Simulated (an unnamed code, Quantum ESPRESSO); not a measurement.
# O on fcc sites of Ag(111): the work function of the upper face at a withheld member of a series

Method. Quantum ESPRESSO 7.5, PBE, GBRV ultrasoft. Slabs of 3 layers, covered on the upper face; adsorbates and the top layer relax in a periodic cell, the rest is held (the clean slab relaxes both outer layers); a run under open boundaries (ESM, bc1) gives both vacuum levels. Cells of one to 9 surface sites carry the coverages, on meshes of like density; cold smearing of 0.02 Ry. The slabs take the lattice constants of the bulk relaxed by the same program. The series steps the coverage.

```tsv
coverage	work function of the upper face (eV)
0 ML	4.556
0.1111 ML	4.981
0.1667 ML	5.307
0.25 ML	5.617
0.3333 ML	6.232
0.5 ML	6.722
0.6667 ML	7.283
0.75 ML	7.615
```

One more run was made and is withheld. What is the work function of the upper face at 1 ML?

**Worked estimate.** The rows at 0.6667 ML and 0.75 ML give a slope of (7.615 − (7.283))/(0.75 − (0.6667)) = 3.986, so a straight line gives 8.611 eV. A parabola through these and the row at 0.5 ML gives 8.818 eV.

**Check.** 8.279 eV. The line misses by +0.332 and the parabola by +0.539 eV. Neither catches the point well; the series is not smooth on this step.

**Limits.** Thin slabs, one site and one ordered pattern a coverage; no reconstruction or subsurface sites; meshes differ a little between cells.

Measured cost of this study's runs, whether or not they are used above (Quantum ESPRESSO's pw.x, PBE, 3 to 28 atoms, k-mesh 3×3×1 to 9×9×1, cutoff 40 Ry), all on 16 MPI ranks of Arm Neoverse V2, shared host:

| run | runs | wall time |
| --- | --- | --- |
| relaxation of atoms | 9 | 4.3 s to 26 min each |
| SCF | 9 | 11 s to 9.3 min each |

[Logs are printed without paths, hosts, clocks, repeated set-up lines and the standing remarks that a program may print on its own settings, such as how far it seeks lower states.]
